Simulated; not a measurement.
# Simulated STM of Fe monolayer on Mo(110), started antiferromagnetic, part 2 of 3

What would an STM show on Fe monolayer on Mo(110), started antiferromagnetic at several biases?

Plane-wave DFT, PBE, built-in PAW (the session's first sound run).

So far, work function, upper face (eV): step 2 (relaxation) 4.26; step 3 (band densities for the images) 4.26.

In doubt: warnings of the run leave room for a lower electronic state, so energies may not be the lowest and differences between runs may mislead.

## Step 4: Another functional: hamiltonian.xc = "r2scan"

This step: plane-wave DFT, r2SCAN, built-in PAW; Tersoff-Hamann images, but for the change named below.

The geometry is kept and the functional is r2SCAN; other changes against the main runs: but for the change named below files and cutoff 420 → 500.

Input file input.yaml:

```yaml
crystal:
  lattice:
    - [4.4547727215, 0.0, 0.0]
    - [0.0, 3.15, 0.0]
    - [0.0, 0.0, 25.718626612]
  atoms:
    - { symbol: Mo, position: [0.0, 0.0, 0.330499763] }
    - { symbol: Mo, position: [0.5, 0.5, 0.330499763] }
    - { symbol: Mo, position: [0.0, 0.5, 0.4171057235] }
    - { symbol: Mo, position: [0.5, 0.0, 0.4171057235] }
    - { symbol: Mo, position: [0.0, 0.0, 0.5041356637] }
    - { symbol: Mo, position: [0.5, 0.5, 0.5041356687] }
    - { symbol: Mo, position: [0.0, 0.5, 0.5918554044] }
    - { symbol: Mo, position: [0.5, 0.0, 0.5918554097] }
    - { symbol: Fe, position: [0.0, 0.0, 0.6662017982], spin: 3.0 }
    - { symbol: Fe, position: [0.5, 0.5, 0.6662018009], spin: -3.0 }
magnetization:
  spin_polarized: true
kpoints:
  mp_grid: { grid: [14, 20, 1] }
hamiltonian:
  xc: r2scan
scf:
  occupations: { method: fermi_dirac, width: 0.05 }
  convergence: { dr2_threshold: 1.0e-09 }
  n_extra_bands: 22
efield:
  axis: 3
  dipole_correction: true
  ramp_position: 0.97
  ramp_width: 0.06
output:
  band_densities: [{ e_range: [-0.4, 0] }, { e_range: [0, 0.4] }]
  write_potential: true
  write_density: true
  volumetric_format: npy
```

The run is started by

```console
$ dft run input.yaml --threads 4 --pin off --max-ram 12288MiB --backend cpu --events-out ev --progress --plain --runs-dir out
```

Elapsed: 19 min, on 4 threads of Arm Neoverse V1, shared host; peak memory 7.5 GiB.

This step gave:

| Property | Result |
| --- | --- |
| energy at zero smearing | -48706.8737 eV |
| work function, upper face | 4.181 eV |
| work function, lower face | 4.668 eV |
| dipole along the normal | 0.03774 e·Å |
| decay constant at -0.4 V | 1.192 Å⁻¹ |
| decay constant at +0.4 V | 1.022 Å⁻¹ |
| step between the vacuum levels | -0.4866 eV |

Tip height over the top atom over a1 and a2. Constant current at the density 1.437e-04 e/Å^3, sample bias -0.4 V.

Ten even steps from '0' (2.951 Å) to '9' (3.047 Å):
```
001235789998753210
011235689998653211
112335678887653321
333345677877654333
444444566666544444
555444455555444455
666544444444444566
877654333333345677
887653321112335678
998653211011235689
998753210001235789
998753200000235789
998753210001235789
998653211011235689
887653321112335678
877654333333345677
666544444444444566
555444455555444455
444444566666544444
333345677877654333
112335678887653321
011235689998653211
001235789998753210
000235789998753200
```
Columns: a1 from 0 to 0.944; rows upwards: a2 from 0 to 0.958.

Tip height over the top atom over a1 and a2. Constant current at the density 1.437e-04 e/Å^3, sample bias -0.4 V, tip polarisation 0.4 along the up spin.

Ten even steps from '0' (2.87 Å) to '9' (3.05 Å):
```
888888999999988888
888888899999888888
888888888888888888
888777778887777788
888777777777777788
888776666666667788
888766544444566788
988765433333456788
988764322222346788
998754211111245789
998754210001245789
998753210001235789
998754210001245789
998754211111245789
988764322222346788
988765433333456788
888766544444566788
888776666666667788
888777777777777788
888777778887777788
888888888888888888
888888899999888888
888888999999988888
888888999999988888
```
Columns: a1 from 0 to 0.944; rows upwards: a2 from 0 to 0.958.

Tip height over the top atom over a1 and a2. Constant current at the density 3.664e-04 e/Å^3, sample bias +0.4 V.

Ten even steps from '_' (2.990 Å) to '@' (3.009 Å):
```
@@@@%%##++==::..______..::==++##%%@@
@@%%%%##++==--::......::--==++##%%%%
%%%%##**++==--::::..::::--==++**##%%
######**++====----------====++**####
******++++++==============++++++****
++++++++++++++++++++++++++++++++++++
========++++++**********++++++======
------====++**##########**++====----
..::::--==++**##%%%%%%##**++==--::::
....::--==++##%%%%@@%%%%##++==--::..
____..::==++##%%@@@@@@%%##++==::..__
____..::==++##%%@@@@@@%%##++==::..__
____..::==++##%%@@@@@@%%##++==::..__
....::--==++##%%%%@@%%%%##++==--::..
..::::--==++**##%%%%%%##**++==--::::
------====++**##########**++====----
========++++++**********++++++======
++++++++++++++++++++++++++++++++++++
******++++++==============++++++****
######**++====----------====++**####
%%%%##**++==--::::..::::--==++**##%%
@@%%%%##++==--::......::--==++##%%%%
@@@@%%##++==::..______..::==++##%%@@
@@@@%%##++==::..______..::==++##%%@@
```
Columns: a1 from 0 to 0.944; rows upwards: a2 from 0 to 0.958.

Tip height over the top atom over a1 and a2. Constant current at the density 3.664e-04 e/Å^3, sample bias +0.4 V, tip polarisation 0.4 along the up spin.

Ten even steps from '_' (2.961 Å) to '@' (3.046 Å):
```
@@@@%%##**==::..______..::==**##%%@@
@@@@%%##**==::..______..::==**##%%@@
@@@@%%##++==::..______..::==++##%%@@
@@@@%%##++==::..______..::==++##%%@@
%%%%%%**++==::..______..::==++**%%%%
%%%%##**++--::..______..::--++**##%%
%%####**++--::..______..::--++**####
####****==--::..______..::--==****##
####**++==--::..______..::--==++**##
******++==--::..______..::--==++****
******++==--::..______..::--==++****
******++==--::..______..::--==++****
******++==--::..______..::--==++****
******++==--::..______..::--==++****
####**++==--::..______..::--==++**##
####****==--::..______..::--==****##
%%####**++--::..______..::--++**####
%%%%##**++--::..______..::--++**##%%
%%%%%%**++==::..______..::==++**%%%%
@@@@%%##++==::..______..::==++##%%@@
@@@@%%##++==::..______..::==++##%%@@
@@@@%%##**==::..______..::==**##%%@@
@@@@%%##**==::..______..::==**##%%@@
@@@@%%##**==::..______..::==**##%%@@
```
Columns: a1 from 0 to 0.944; rows upwards: a2 from 0 to 0.958.

Site moment by atom:

| atom | site moment (μB) |
| --- | --- |
| Mo1 | 0.19 |
| Mo2 | -0.19 |
| Mo3 | -0.08 |
| Mo4 | 0.08 |
| Mo5 | 0.09 |
| Mo6 | -0.09 |
| Mo7 | -0.22 |
| Mo8 | 0.22 |
| Fe9 | 2.83 |
| Fe10 | -2.83 |

The work function comes to 4.18 eV, -0.08 eV from the first level.

## Step 5: Another functional: hamiltonian.xc = "lda"

This step: plane-wave DFT, LDA, built-in PAW; Tersoff-Hamann images, but for the change named below.

The geometry is kept and the functional is LDA; other changes against the main runs: but for the change named below files.

Edit input.yaml of step 4 so:

```diff
@@ -21,3 +21,3 @@
 hamiltonian:
-  xc: r2scan
+  xc: lda
 scf:
```

The job ended after 8.3 min (4 threads; peak memory 5.5 GiB).

Numbers from this step:

* energy at zero smearing: -47576.0438 eV
* work function, upper face: 4.609 eV
* work function, lower face: 4.916 eV
* dipole along the normal: 0.02382 e·Å
* decay constant at -0.4 V: 1.224 Å⁻¹
* decay constant at +0.4 V: 1.101 Å⁻¹
* step between the vacuum levels: -0.3072 eV

Tip height over the top atom over a1 and a2. Constant current at the density 1.910e-04 e/Å^3, sample bias -0.4 V.

Ten even steps from '_' (2.994 Å) to '@' (3.009 Å):
```
--::::..__________..--++##%%@@@@@@%%##++--..__________..::::
----::....______....--++##%%@@@@@@%%##++--....______....::--
==----::....____....--++**##@@@@@@##**++--....____....::----
++++==--::..........--++**##%%@@%%##**++--..........::--==++
****++==--::........--==**####%%####**==--........::--==++**
####**++--::........::--++**######**++--::........::--++**##
%%####**==--........::--==++******++==--::........--==**####
@@%%##**++--..........::--==++++++==--::..........--++**##%%
@@@@##**++--....____....::----==----::....____....--++**##@@
@@@@%%##++--....______....::------::....______....--++##%%@@
@@@@%%##++--..__________..::::--::::..__________..--++##%%@@
@@@@%%##++--..__________....::::::....__________..--++##%%@@
@@@@%%##++--..__________..::::--::::..__________..--++##%%@@
@@@@%%##++--....______....::------::....______....--++##%%@@
@@@@##**++--....____....::----==----::....____....--++**##@@
@@%%##**++--..........::--==++++++==--::..........--++**##%%
%%####**==--........::--==++******++==--::........--==**####
####**++--::........::--++**######**++--::........::--++**##
****++==--::........--==**####%%####**==--........::--==++**
++++==--::..........--++**##%%@@%%##**++--..........::--==++
==----::....____....--++**##@@@@@@##**++--....____....::----
----::....______....--++##%%@@@@@@%%##++--....______....::--
--::::..__________..--++##%%@@@@@@%%##++--..__________..::::
::::....__________..--++##%%@@@@@@%%##++--..__________....::
```
Columns: a1 from 0 to 0.967; rows upwards: a2 from 0 to 0.958.

Tip height over the top atom over a1 and a2. Constant current at the density 1.910e-04 e/Å^3, sample bias -0.4 V, tip polarisation 0.4 along the up spin.

Ten even steps from '0' (2.88 Å) to '9' (3.09 Å):
```
999988766544333333344566788999
999988765544333333344556788999
999987765544333333344556778999
999887765443332223334456778899
999887665443322222334456678899
999887655433222222233455678899
998877654432211111223445677889
988877654332111111123345677888
888876654322110001122345667888
888876654321100000112345667888
888776554321100000112345567788
888776554321000000012345567788
888776554321100000112345567788
888876654321100000112345667888
888876654322110001122345667888
988877654332111111123345677888
998877654432211111223445677889
999887655433222222233455678899
999887665443322222334456678899
999887765443332223334456778899
999987765544333333344556778999
999988765544333333344556788999
999988766544333333344566788999
999988766544333333344566788999
```
Columns: a1 from 0 to 0.967; rows upwards: a2 from 0 to 0.958.

Tip height over the top atom over a1 and a2. Constant current at the density 2.607e-04 e/Å^3, sample bias +0.4 V.

Ten even steps from '_' (2.987 Å) to '@' (3.011 Å):
```
@@@@@@@@%%####++++==::::..__________..::::==++++####%%@@@@@@
@@@@@@%%%%##**++++==--::....______....::--==++++**##%%%%@@@@
%%%%%%######**++++==--::::::......::::::--==++++**######%%%%
##########****++++++==----::::::::::----==++++++****########
**************++++++++==================++++++++************
++++++++++++++++++++++++++++++++++++++++++++++++++++++++++++
==========++++++++**************************++++++++========
::::::----==++++++****##################****++++++==----::::
....::::::--==++++**######%%%%%%%%%%######**++++==--::::::..
____....::--==++++**##%%%%@@@@@@@@@@%%%%##**++++==--::....__
______..::::==++++####%%@@@@@@@@@@@@@@%%####++++==::::..____
______..::::--++++####%%@@@@@@@@@@@@@@%%####++++--::::..____
______..::::==++++####%%@@@@@@@@@@@@@@%%####++++==::::..____
____....::--==++++**##%%%%@@@@@@@@@@%%%%##**++++==--::....__
....::::::--==++++**######%%%%%%%%%%######**++++==--::::::..
::::::----==++++++****##################****++++++==----::::
==========++++++++**************************++++++++========
++++++++++++++++++++++++++++++++++++++++++++++++++++++++++++
**************++++++++==================++++++++************
##########****++++++==----::::::::::----==++++++****########
%%%%%%######**++++==--::::::......::::::--==++++**######%%%%
@@@@@@%%%%##**++++==--::....______....::--==++++**##%%%%@@@@
@@@@@@@@%%####++++==::::..__________..::::==++++####%%@@@@@@
@@@@@@@@%%####++++--::::..__________..::::--++++####%%@@@@@@
```
Columns: a1 from 0 to 0.967; rows upwards: a2 from 0 to 0.958.

Tip height over the top atom over a1 and a2. Constant current at the density 2.607e-04 e/Å^3, sample bias +0.4 V, tip polarisation 0.4 along the up spin.

Ten even steps from '_' (2.977 Å) to '@' (3.033 Å):
```
@@@@@@@@%%##**++==--::....__________....::--==++**##%%@@@@@@
@@@@@@%%%%##**++==--::....__________....::--==++**##%%%%@@@@
@@@@%%%%####**++==--::....__________....::--==++**####%%%%@@
%%%%%%####**++++==--::....__________....::--==++++**####%%%%
########****++====--::::....______....::::--====++****######
**********++++==----::::..............::::----==++++********
****++++++++====----::::..............::::----====++++++++**
++++++++======------::::..............::::------======++++++
============------::::::..............::::::------==========
==----------------::::::..............::::::----------------
------------------::::::::..........::::::::----------------
----------------::::::::::..........::::::::::--------------
------------------::::::::..........::::::::----------------
==----------------::::::..............::::::----------------
============------::::::..............::::::------==========
++++++++======------::::..............::::------======++++++
****++++++++====----::::..............::::----====++++++++**
**********++++==----::::..............::::----==++++********
########****++====--::::....______....::::--====++****######
%%%%%%####**++++==--::....__________....::--==++++**####%%%%
@@@@%%%%####**++==--::....__________....::--==++**####%%%%@@
@@@@@@%%%%##**++==--::....__________....::--==++**##%%%%@@@@
@@@@@@@@%%##**++==--::....__________....::--==++**##%%@@@@@@
@@@@@@@@%%##**++==--::....__________....::--==++**##%%@@@@@@
```
Columns: a1 from 0 to 0.967; rows upwards: a2 from 0 to 0.958.

Site moment by atom:

| atom | site moment (μB) |
| --- | --- |
| Mo1 | 0.07 |
| Mo2 | -0.07 |
| Mo3 | -0.02 |
| Mo4 | 0.02 |
| Mo5 | 0.03 |
| Mo6 | -0.03 |
| Mo7 | -0.11 |
| Mo8 | 0.11 |
| Fe9 | 2.21 |
| Fe10 | -2.21 |

The work function comes to 4.61 eV, +0.35 eV from the first level.

## Step 6: A changed input

This step: plane-wave DFT, PBE, built-in PAW; Tersoff-Hamann images.

A run with a changed input: it repeats the earlier run that gave the images with kpoints.mp_grid.grid from [14, 20, 1] to [4, 5, 1]; its output block differs too.

Edit input.yaml of step 5 so:

```diff
@@ -19,5 +19,5 @@
 kpoints:
-  mp_grid: { grid: [14, 20, 1] }
+  mp_grid: { grid: [4, 5, 1] }
 hamiltonian:
-  xc: lda
+  xc: pbe
 scf:
```

It took 41 s on 4 threads; peak memory 1.4 GiB; 2.6 min of CPU time.

| quantity | this run | earlier run | difference |
| --- | --- | --- | --- |
| work function, upper face (eV) | 4.320 | 4.260 | 0.059 |
| work function, lower face (eV) | 4.543 | 4.615 | -0.072 |
| dipole along the normal (e·Å) | 0.01733 | 0.02749 | -0.010 |
| decay constant at -0.4 V (Å⁻¹) | 1.176 | 1.175 | 0.0010 |
| corrugation at -0.4 V, setpoint from 3 Å (Å) | 0.04339 | 0.08070 | -0.037 |
| corrugation at -0.4 V, setpoint from 3 Å, polarised tip (Å) | 0.2362 | 0.1896 | 0.047 |
| decay constant at +0.4 V (Å⁻¹) | 1.069 | 1.029 | 0.040 |
| corrugation at +0.4 V, setpoint from 3 Å (Å) | 0.02577 | 0.02816 | -0.0024 |

What moves beyond 0.01 in its unit (for the dipole 0.5 % and 5e-5 e·Å, for corrugations under 0.1 Å a tenth of their size): dipole along the normal (-0.0102 e·Å), work function, lower face (-0.0717 eV), work function, upper face (+0.0593 eV), corrugation at -0.4 V, setpoint from 3 Å, polarised tip (+0.0466 Å) and corrugation at -0.4 V, setpoint from 3 Å (-0.0373 Å), among others.

The change shows in the results, which are not taken further.

(Continued in part 3 of 3.)

[Logs are printed without paths, hosts, clocks, repeated set-up lines and the standing remarks that a program may print on its own settings, such as how far it seeks lower states.]

[Hosts, paths, dates, database ids (printed as entryN), source tags and the programs' standing remarks are cut or masked in the printed files.]
